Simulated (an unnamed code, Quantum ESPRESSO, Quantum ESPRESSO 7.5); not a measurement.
# STM maps of 2H-TaSeTe, 1 layer

What would a tunnelling microscope show on 2H-TaSeTe, 1 layer at either bias?

Main program and level: Quantum ESPRESSO 7.5; plane-wave DFT, PBE, GBRV ultrasoft pseudopotentials (geometry and cross-check by the unnamed code with PAW datasets; geometry under PBE).

## (1) Set-up

The cell holds 3 atoms: 1 Te, 1 Ta and 1 Se. Cell: a = 3.722 Å, b = 3.722 Å, c = 19.707 Å, α = 90.0°, β = 90.0°, γ = 120.0°. It derives from TaSeTe. Vacuum lies along c.

This sheet is a model structure: its symmetry is held, and its stability is not tested here.

## (2) Relaxation with the unnamed code

A relaxation in the unnamed code fixes the structure of this slab for the runs on it.

input.yaml reads:

```yaml
crystal:
  lattice:
    - [3.72226, 0.0, 0.0]
    - [-1.86113, 3.2235717195, 0.0]
    - [0.0, 0.0, 19.7074418514]
  atoms:
    - { symbol: Te, position: [0.3333333333, 0.6666666667, 0.4059380238] }
    - { symbol: Ta, position: [0.0, 0.0, 0.5069965871], spin: 1.0 }
    - { symbol: Se, position: [0.3333333333, 0.6666666667, 0.5940619762] }
magnetization:
  spin_polarized: true
kpoints:
  mp_grid: { grid: [12, 12, 1] }
hamiltonian:
  xc: pbe
scf:
  occupations: { method: fermi_dirac, width: 0.05 }
  convergence: { dr2_threshold: 1.0e-08 }
relax:
  f_tol: 0.02
output:
  write_potential: true
  write_density: true
  volumetric_format: npy
```

Started as:

```bash
dft run input.yaml --threads 4 --pin off --max-ram 8192MiB --backend cpu --events-out ev --progress --plain --runs-dir out
```

Numbers of over 12 decimals in the logs are rounded to 6 here.

The program printed:

```text
Engine: dft, aarch64-unknown-linux-gnu
Pseudopotentials: kind: paw
Pseudopotential: Te, paw, valence charge 16, recommended cutoff 420 eV (normal), Te.paw
Pseudopotential: Ta, paw, valence charge 13, recommended cutoff 420 eV (normal), Ta.paw
Pseudopotential: Se, paw, valence charge 16, recommended cutoff 420 eV (normal), Se.paw
Functional definition: PBE
  parameter kappa = 0.804
  parameter beta = 0.066725
  exchange = pbe_x(kappa = kappa, mu = beta*pi^2/3)
  correlation = pbe_c(beta = beta)
Crystal: 3 atoms, lattice volume = 236.469 Å³
Basis set: ecut = 420 eV, 4673 PW (Γ), exchange–correlation on 50×50×270 points (8 copies of the dense FFT grid, shifted against one another)
Bands: 28, of which v1, the nominal top of the filled ones, is band 23 counted from 1 (22 counted from 0)
Symmetry: 6 space group operations
Space group: P3m1 (ITA 156), of the structure as read, at distance tolerance 6.2e-5 Å
Magnetic group: BNS 156.49 (UNI 1279), of the structure as read, at distance tolerance 6.2e-5 Å
k-points: 19 of 144 (time reversal used)
Non-local potential: Te, projectors of the file, l = 0: 2, l = 1: 2, l = 2: 2, l = 3: 2
Non-local potential: Ta, projectors of the file, l = 0: 3, l = 1: 2, l = 2: 2, l = 3: 1
Non-local potential: Se, projectors of the file, l = 0: 2, l = 1: 2, l = 2: 3, l = 3: 1
PAW form: soft (Blöchl's): semilocal exchange-correlation on the pseudo side does not see the compensation charge
PAW one-centre angular grid: Te, 590 points (default); XC on 64 Gauss nodes
PAW one-centre angular grid: Ta, 590 points (default); XC on 64 Gauss nodes
PAW one-centre angular grid: Se, 590 points (default); XC on 64 Gauss nodes
Initial density: superposition of atomic densities (neutral atoms: chi_scale 0, normalization atom)
Starting moments: Σ|m| = 1 μB on 1 of 3 sites
Initial wavefunctions: pseudopotential atomic-orbital guess
Functional: x = pbe(κ = 0.804, μ = 0.219515), c = pbe(β = 0.066725)
iter 1 solved again at ethr=2.93e-3 eV; its pass at ethr=3.10e-3 eV (dr2=1.32e0 eV) is discarded
SCF iter   1: F=—  HF=-22382.919260 eV  |F-HF|=—  |Δ(HF+E_count)|=         —  Δρ=1.05e-2 (↑1.05e-2 ↓8.99e-3)  dr2=1.33e0  dr2_m=2.09e-2  M=0.727 μB ∫|m|=0.860 μB  β_m=0.30  ethr=2.93e-3  ⟨swp⟩=1.0  Hψ=6528  notcnv=0
Mixer restart at iter 1: flushing history
preconditioner: auto → LDOS  [metal: Δε(μ)=0.077 eV  Ē_g=7.647 eV  σ=0.050 eV  W_gap=0.37  n_scr=42 (ndim 8)  ℏωp=10.0 eV  f_vac=0.623  D(μ)=1.60/eV (n_scr^D=6)]
spin=Collinear: LDOS preconditioning applied to the charge; magnetization (m = ρ↑ − ρ↓) channel mixes plain (no charge-response kernel on spin).
SCF iter   2: F=—  HF=-22382.690239 eV  |F-HF|=—  |Δ(HF+E_count)|=   2.29e-1  Δρ=7.22e-3 (↑7.22e-3 ↓6.29e-3)  dr2=4.96e-1  dr2_m=1.09e-2  M=0.728 μB ∫|m|=0.851 μB  β_m=0.52  ethr=2.93e-3  ⟨swp⟩=2.0  Hψ=1270  notcnv=0
SCF iter   3: F=—  HF=-22382.602098 eV  |F-HF|=—  |Δ(HF+E_count)|=   8.81e-2  Δρ=2.10e-3 (↑1.98e-3 ↓2.10e-3)  dr2=2.33e-2  dr2_m=1.22e-3  M=0.716 μB ∫|m|=0.811 μB  β_m=0.58  ethr=1.10e-3  ⟨swp⟩=3.1  Hψ=1657  notcnv=0
SCF iter   4: F=—  HF=-22382.610698 eV  |F-HF|=—  |Δ(HF+E_count)|=         —  Δρ=9.11e-4 (↑9.11e-4 ↓8.13e-4)  dr2=1.59e-3  dr2_m=1.03e-3  M=0.668 μB ∫|m|=0.733 μB  β_m=0.58  ethr=5.18e-5  ⟨swp⟩=2.0  Hψ=1796  notcnv=0  defer=30
SCF iter   5: F=—  HF=-22382.611759 eV  |F-HF|=—  |Δ(HF+E_count)|=   1.06e-3  Δρ=4.24e-4 (↑4.20e-4 ↓4.24e-4)  dr2=1.56e-4  dr2_m=3.03e-4  M=0.661 μB ∫|m|=0.715 μB  β_m=0.79  ethr=3.52e-6  ⟨swp⟩=2.2  Hψ=1362  notcnv=0  defer=29
SCF iter   6: F=—  HF=-22382.612212 eV  |F-HF|=—  |Δ(HF+E_count)|=   4.54e-4  Δρ=1.53e-4 (↑1.53e-4 ↓1.41e-4)  dr2=4.70e-5  dr2_m=4.30e-5  M=0.646 μB ∫|m|=0.689 μB  β_m=0.78  ethr=3.47e-7  ⟨swp⟩=2.3  Hψ=1995  notcnv=0  defer=29
SCF iter   7: F=—  HF=-22382.612244 eV  |F-HF|=—  |Δ(HF+E_count)|=   3.21e-5  Δρ=9.85e-5 (↑7.85e-5 ↓9.85e-5)  dr2=7.31e-6  dr2_m=1.63e-5  M=0.638 μB ∫|m|=0.678 μB  β_m=0.89  ethr=1.04e-7  ⟨swp⟩=2.0  Hψ=1896  notcnv=0  defer=29
SCF iter   8: F=—  HF=-22382.612289 eV  |F-HF|=—  |Δ(HF+E_count)|=   4.51e-5  Δρ=4.05e-5 (↑4.05e-5 ↓3.95e-5)  dr2=2.61e-6  dr2_m=2.96e-6  M=0.625 μB ∫|m|=0.662 μB  β_m=0.94  ethr=1.63e-8  ⟨swp⟩=3.0  Hψ=2206  notcnv=0  defer=29
SCF iter   9: F=—  HF=-22382.612304 eV  |F-HF|=—  |Δ(HF+E_count)|=   1.43e-5  Δρ=1.59e-5 (↑1.59e-5 ↓1.59e-5)  dr2=1.32e-6  dr2_m=4.18e-7  M=0.616 μB ∫|m|=0.651 μB  β_m=0.97  ethr=5.79e-9  ⟨swp⟩=3.0  Hψ=2159  notcnv=0  defer=29
SCF iter  10: F=—  HF=-22382.612306 eV  |F-HF|=—  |Δ(HF+E_count)|=   2.51e-6  Δρ=7.67e-6 (↑6.02e-6 ↓7.67e-6)  dr2=1.24e-7  dr2_m=8.07e-8  M=0.613 μB ∫|m|=0.648 μB  β_m=0.93  ethr=2.93e-9  ⟨swp⟩=2.2  Hψ=1921  notcnv=0  defer=29
SCF iter  11: F=—  HF=-22382.612307 eV  |F-HF|=—  |Δ(HF+E_count)|=   5.36e-7  Δρ=2.52e-6 (↑2.52e-6 ↓2.31e-6)  dr2=4.33e-8  dr2_m=7.88e-9  M=0.612 μB ∫|m|=0.646 μB  β_m=0.81  ethr=2.75e-10  ⟨swp⟩=3.0  Hψ=2190  notcnv=0  defer=29
SCF iter  12: F=—  HF=-22382.612307 eV  |F-HF|=—  |Δ(HF+E_count)|=   2.37e-8  Δρ=1.16e-6 (↑1.01e-6 ↓1.16e-6)  dr2=9.37e-9  dr2_m=1.67e-9  M=0.611 μB ∫|m|=0.646 μB  β_m=0.77  ethr=9.61e-11  ⟨swp⟩=2.0  Hψ=1897  notcnv=0  defer=29
SCF iter  13: F=—  HF=-22382.612307 eV  |F-HF|=—  |Δ(HF+E_count)|=   1.23e-8  Δρ=3.23e-7 (↑3.23e-7 ↓3.01e-7)  dr2=3.45e-10  dr2_m=1.44e-10  M=0.611 μB ∫|m|=0.646 μB  β_m=0.88  ethr=2.08e-11  ⟨swp⟩=2.5  Hψ=1882  notcnv=0  defer=29
SCF iter  14: F=-22382.612307 eV  HF=-22382.612307 eV  |F-HF|=6.91e-11  |Δ(HF+E_count)|=   1.76e-9  Δρ=5.81e-8 (↑5.81e-8 ↓5.26e-8)  dr2=1.29e-11  dr2_m=4.34e-12  M=0.611 μB ∫|m|=0.646 μB  ethr=1.00e-12  ⟨swp⟩=5.4  Hψ=5882  notcnv=0
SCF 1 converged in 14 iterations: F = -22382.612307 eV  dr2 = 1.29e-11
  greatest PAW one-centre occupation: 1.000 electrons in one spin orbital (limit 2), on the Se atom at site 2 (counted from 0), in its partial waves of l = 2
relax step   1: F+E_penalty+E_count = -22382.61230684 eV  Δ(F+E_penalty+E_count) = +0.000e0 eV  max|allowed force component| = 1.760e0 eV/Å  Δτ_max = 0.0000 Å  (14 SCF iters, accepted)
Initial density: handed on by an earlier stage of this run
Starting moments: Σ|m| = 1 μB on 1 of 3 sites; this step starts from the density that it was given
Initial wavefunctions: those handed on with the density
iter 1 solved again at ethr=2.69e-4 eV; its pass at ethr=3.10e-3 eV (dr2=1.21e-1 eV) is discarded
SCF iter   1: F=—  HF=-22382.843019 eV  |F-HF|=—  |Δ(HF+E_count)|=         —  Δρ=3.08e-3 (↑2.60e-3 ↓3.08e-3)  dr2=1.22e-1  dr2_m=2.09e-3  M=0.501 μB ∫|m|=0.539 μB  β_m=0.30  ethr=2.69e-4  ⟨swp⟩=1.8  Hψ=4967  notcnv=0  defer=36
[...]
SCF iter   6: F=—  HF=-22382.872284 eV  |F-HF|=—  |Δ(HF+E_count)|=   2.90e-6  Δρ=1.95e-5 (↑1.76e-5 ↓1.95e-5)  dr2=6.95e-8  dr2_m=7.30e-7  M=0.245 μB ∫|m|=0.257 μB  β_m=0.93  ethr=1.19e-9  ⟨swp⟩=2.7  Hψ=2041  notcnv=0  defer=37
SCF iter   7: F=—  HF=-22382.872285 eV  |F-HF|=—  |Δ(HF+E_count)|=   1.50e-6  Δρ=1.67e-5 (↑1.61e-5 ↓1.67e-5)  dr2=3.22e-8  dr2_m=5.77e-7  M=0.247 μB ∫|m|=0.260 μB  β_m=0.83  ethr=1.54e-10  ⟨swp⟩=3.0  Hψ=2246  notcnv=0  defer=37
SCF iter   8: F=—  HF=-22382.872289 eV  |F-HF|=—  |Δ(HF+E_count)|=   3.26e-6  Δρ=1.10e-5 (↑1.10e-5 ↓8.55e-6)  dr2=1.31e-7  dr2_m=1.94e-7  M=0.255 μB ∫|m|=0.267 μB  β_m=0.87  ethr=7.16e-11  ⟨swp⟩=4.0  Hψ=2706  notcnv=0  defer=37
SCF iter   9: F=—  HF=-22382.872290 eV  |F-HF|=—  |Δ(HF+E_count)|=   1.59e-6  Δρ=2.32e-6 (↑2.32e-6 ↓2.16e-6)  dr2=5.38e-8  dr2_m=5.18e-9  M=0.262 μB ∫|m|=0.276 μB  β_m=0.89  ethr=7.16e-11  ⟨swp⟩=4.0  Hψ=2739  notcnv=0  defer=37
SCF iter  10: F=—  HF=-22382.872290 eV  |F-HF|=—  |Δ(HF+E_count)|=   7.70e-8  Δρ=6.08e-7 (↑5.42e-7 ↓6.08e-7)  dr2=5.83e-9  dr2_m=1.36e-10  M=0.264 μB ∫|m|=0.277 μB  β_m=0.85  ethr=7.16e-11  ⟨swp⟩=3.0  Hψ=2140  notcnv=0  defer=37
SCF iter  11: F=-22382.872290 eV  HF=-22382.872290 eV  |F-HF|=2.20e-9  |Δ(HF+E_count)|=   5.54e-9  Δρ=1.80e-7 (↑1.77e-7 ↓1.80e-7)  dr2=2.22e-10  dr2_m=1.09e-11  M=0.264 μB ∫|m|=0.277 μB  ethr=1.29e-11  ⟨swp⟩=6.3  Hψ=6107  notcnv=0
SCF 3 converged in 11 iterations: F = -22382.872290 eV  dr2 = 2.22e-10
relax step   3: F+E_penalty+E_count = -22382.87229034 eV  Δ(F+E_penalty+E_count) = -1.612e-2 eV  max|allowed force component| = 4.865e-2 eV/Å  Δτ_max = 0.0382 Å  (11 SCF iters, accepted)
SCF iter   1: F=—  HF=-22382.872360 eV  |F-HF|=—  |Δ(HF+E_count)|=         —  Δρ=3.89e-5 (↑3.89e-5 ↓3.87e-5)  dr2=1.56e-5  dr2_m=1.80e-7  M=0.263 μB ∫|m|=0.277 μB  β_m=0.65  ethr=4.51e-7  ⟨swp⟩=2.3  Hψ=2216  notcnv=0  defer=37
preconditioner: auto → LDOS  [metal: Δε(μ)=0.040 eV  Ē_g=7.761 eV  σ=0.050 eV  W_gap=0.19  n_scr=10 (ndim 8)  ℏωp=10.0 eV  f_vac=0.647  D(μ)=2.95/eV (n_scr^D=8)]
spin=Collinear: LDOS preconditioning applied to the charge; magnetization (m = ρ↑ − ρ↓) channel mixes plain (no charge-response kernel on spin).
SCF iter   2: F=—  HF=-22382.872414 eV  |F-HF|=—  |Δ(HF+E_count)|=   5.36e-5  Δρ=1.90e-5 (↑1.90e-5 ↓1.64e-5)  dr2=2.19e-6  dr2_m=6.46e-8  M=0.263 μB ∫|m|=0.276 μB  β_m=0.50  ethr=3.46e-8  ⟨swp⟩=3.2  Hψ=2238  notcnv=0  defer=37
SCF iter   3: F=—  HF=-22382.872414 eV  |F-HF|=—  |Δ(HF+E_count)|=   6.70e-7  Δρ=1.14e-5 (↑1.14e-5 ↓8.77e-6)  dr2=5.20e-7  dr2_m=3.62e-8  M=0.263 μB ∫|m|=0.276 μB  β_m=0.59  ethr=4.86e-9  ⟨swp⟩=2.0  Hψ=1615  notcnv=0  defer=37
SCF iter   4: F=—  HF=-22382.872415 eV  |F-HF|=—  |Δ(HF+E_count)|=   4.30e-7  Δρ=5.43e-6 (↑5.43e-6 ↓3.64e-6)  dr2=7.24e-8  dr2_m=2.00e-8  M=0.262 μB ∫|m|=0.276 μB  β_m=0.75  ethr=1.16e-9  ⟨swp⟩=2.4  Hψ=1550  notcnv=0  defer=37
SCF iter   5: F=—  HF=-22382.872415 eV  |F-HF|=—  |Δ(HF+E_count)|=   2.40e-7  Δρ=2.63e-6 (↑2.45e-6 ↓2.63e-6)  dr2=3.11e-9  dr2_m=1.34e-8  M=0.262 μB ∫|m|=0.275 μB  β_m=0.87  ethr=1.61e-10  ⟨swp⟩=2.0  Hψ=1709  notcnv=0  defer=37
iter 6 did not close the SCF: its close was put off for a magnetic moment that had not settled (scf_convergence_deferred on its scf_iter line)
SCF iter   6: F=-22382.872415 eV  HF=-22382.872415 eV  |F-HF|=8.01e-9  |Δ(HF+E_count)|=   2.31e-8  Δρ=1.48e-6 (↑1.37e-6 ↓1.48e-6)  dr2=3.42e-10  dr2_m=4.33e-9  M=0.262 μB ∫|m|=0.275 μB  β_m=0.94  ethr=6.91e-12  ⟨swp⟩=6.4  Hψ=6480  notcnv=0
iter 7 did not close the SCF: its close was put off for a magnetic moment that had not settled (scf_convergence_deferred on its scf_iter line)
SCF iter   7: F=-22382.872415 eV  HF=-22382.872415 eV  |F-HF|=4.70e-9  |Δ(HF+E_count)|=   3.22e-8  Δρ=1.22e-6 (↑1.08e-6 ↓1.22e-6)  dr2=6.35e-10  dr2_m=2.80e-9  M=0.262 μB ∫|m|=0.275 μB  β_m=0.97  ethr=1.00e-12  ⟨swp⟩=5.9  Hψ=6405  notcnv=0
iter 8 did not close the SCF: its close was put off for a magnetic moment that had not settled (scf_convergence_deferred on its scf_iter line)
SCF iter   8: F=-22382.872415 eV  HF=-22382.872415 eV  |F-HF|=7.64e-11  |Δ(HF+E_count)|=   5.58e-8  Δρ=5.81e-7 (↑5.81e-7 ↓4.08e-7)  dr2=3.79e-9  dr2_m=6.24e-11  M=0.260 μB ∫|m|=0.273 μB  β_m=0.84  ethr=1.00e-12  ⟨swp⟩=5.9  Hψ=7014  notcnv=0
SCF iter   9: F=-22382.872415 eV  HF=-22382.872415 eV  |F-HF|=9.42e-10  |Δ(HF+E_count)|=   2.68e-9  Δρ=1.77e-7 (↑1.77e-7 ↓1.54e-7)  dr2=3.69e-10  dr2_m=6.52e-12  M=0.260 μB ∫|m|=0.273 μB  ethr=1.00e-12  ⟨swp⟩=5.9  Hψ=6095  notcnv=0
SCF 4 converged in 9 iterations: F = -22382.872415 eV  dr2 = 3.69e-10
relax step   4: F+E_penalty+E_count = -22382.87241500 eV  Δ(F+E_penalty+E_count) = -1.247e-4 eV  max|allowed force component| = 5.416e-3 eV/Å  Δτ_max = 0.0031 Å  (9 SCF iters, accepted)
NSCF: frozen V_eff on 19 k-points
the band table was solved once a step of the walk had ended and its energy, with any forces and stress, was formed, with the checks that follow a solve (6141 applications of the Hamiltonian). They found nothing against the state; the energy, forces and stress were not computed again (output.eigenvalues in the input reference)
WARN: The output density's exchange-correlation potential varies sharply where the density is thin. Do not read a vacuum level from v_tot or v_xc, or from such a field of the output density. On a cell that repeats whose density bears no net charge and no dipole along the vacuum's axis use v_es (v_loc + v_h of the components); under efield.dipole_correction with no amplitude use v_es + v_field, which holds any externa [...]
SCF converged after 9 iterations
Magnetization: 0.2599 μB (22.6299 up, 22.3701 down)
Absolute magnetization: 0.2735 μB (∫|ρ↑−ρ↓|, with the PAW one-centre terms)
Spin contamination: 0.0008 ħ² per cell (⟨S²⟩ above its minimum at these occupations)
Per-site moments (μB) at R_I (Å): [(0.00074442, 1.175311), (0.134399, 1.089840), (0.0084722, 1.089840)]
Free energy (F): -22382.872415 eV
Harris-Foulkes:  -22382.872415 eV  (|F-HF|=9.42e-10)
Internal energy: -22382.848441 eV  (E = F + TS)
E sigma→0 (E₀):  -22382.860428 eV
Entropy (-TS):   -0.023974 eV (-7.991 meV/atom)
Fermi energy:    0.023993 eV
--- Per-component energies (eV) ---
  E_band       = -1262.105271
  E_kinetic    = 661.839529
  E_local      = -31216.626626  (includes V_loc(G=0)·N_el)
  E_nonlocal   = -892.060295
  E_hartree    = 15431.736059
  E_xc         = -445.567300
  E_vxc        = -404.489971  (∫ρ·V_xc dr)
  E_paw        = -14970.260974  (= ΣΔE_a)
  E_vpaw       = -274.239911  (= ΣTr[D̂ρ^β])
  E_aug_tail   = -0.000612  (compensation charges beyond the density's cutoff)
  E_ewald      = 9048.091778
  E_smearing   = -0.023974  (= −TS)
  E_closure    = 0.000000  (closes the sum)
  Σ components = -22382.872415   (vs F -22382.872415, Δ=0.00e0)
--- Forces (eV/Å), atoms counted from 1 ---
  atom   1  Te    -0.00000000     0.00000000     0.00387044
  atom   2  Ta    -0.00000000     0.00000000    -0.00541603
  atom   3  Se    -0.00000000     0.00000000     0.00154627
  max |Σ_I F_I| component: 6.74e-7 eV/Å
--- Band table (eV; the first three rows and the last of 38) ---
  k-point 0 ↑: bands = [... 19 lower, -1.3837, -0.7593, -0.7593, 0.7849, 2.7335, 2.7335, 3.0601, 3.0601, ... 1 higher]
  k-point 1 ↑: bands = [... 19 lower, -1.4565, -0.8569, -0.8498, 0.6855, 2.5731, 2.7683, 2.8286, 3.0042, ... 1 higher]
  k-point 2 ↑: bands = [... 19 lower, -1.8860, -1.0455, -0.9697, 0.3666, 2.2845, 2.6400, 2.6478, 3.2931, ... 1 higher]
  k-point 18 ↓: bands = [... 19 lower, -3.1741, -2.6313, -1.3204, 0.5272, 1.4799, 3.2058, 3.4135, 4.3321, ... 1 higher]
--- Relaxed structure (4 steps of the walk, 4 accepted, 0 SCFs on fresh bases) ---
  F+E_penalty+E_count = -22382.87241500 eV   max|allowed force component| = 5.416e-3 eV/Å
  atoms:
    - { symbol: Te, position: [0.333333, 0.666667, 0.413053] }
    - { symbol: Ta, position: [1.926447542881733e-19, -3.700743415524894e-17, 0.507980] }
    - { symbol: Se, position: [0.333333, 0.666667, 0.585964] }
```

Elapsed: 41 s, on 4 threads of Arm Neoverse V1, shared host; peak memory 0.64 GiB; 2.5 min of CPU time.

The steps of the relaxation:

```csv
step,energy less that of the first step (eV),largest force component (eV/Å)
1,0.0000,1.7603
2,-0.2439,0.4900
3,-0.2600,0.0486
4,-0.2601,0.0054
```

Forces are held to the 6 operations that the run works with; a distortion that breaks them can't arise in this run.

The atoms that moved most (Å):

```csv
atom,dx,dy,dz,length
Se3,0.000,0.000,-0.160,0.160
Te1,0.000,0.000,0.140,0.140
Ta2,0.000,0.000,0.019,0.019
```

The relaxed structure:

```xyz
3
Lattice="3.7223 0.0000 0.0000 -1.8611 3.2236 0.0000 0.0000 0.0000 19.7074" Properties=species:S:1:pos:R:3
Te    0.0000    2.1490    8.1402
Ta    0.0000    0.0000   10.0110
Se    0.0000    2.1490   11.5478
```

The relaxation lowers the energy by 87 meV an atom.

Numbers from this step:

| Property | Result |
| --- | --- |
| free energy | -22382.8724 eV |
| energy at zero smearing | -22382.8604 eV |
| smearing term TS | 0.02397 eV |
| Fermi energy | 0.02399 eV |
| magnetization | 0.2599 μB |
| absolute magnetization | 0.2735 μB |
| site moments | 7.44e-4, 0.1344, 0.008472 μB |
| symmetry operations | 6 |

(Part 1 of 6 ends here.)

[Logs are printed without paths, hosts, clocks, repeated set-up lines and the standing remarks that a program may print on its own settings, such as how far it seeks lower states.]

[Hosts, paths, dates, database ids (printed as entryN), source tags and the programs' standing remarks are cut or masked in the printed files.]

[Maps of the electrostatic potential energy from the unnamed code leave out the sawtooth potential of an applied field or a dipole correction, so their vacuum need not be flat; planar profiles and work functions include it.]
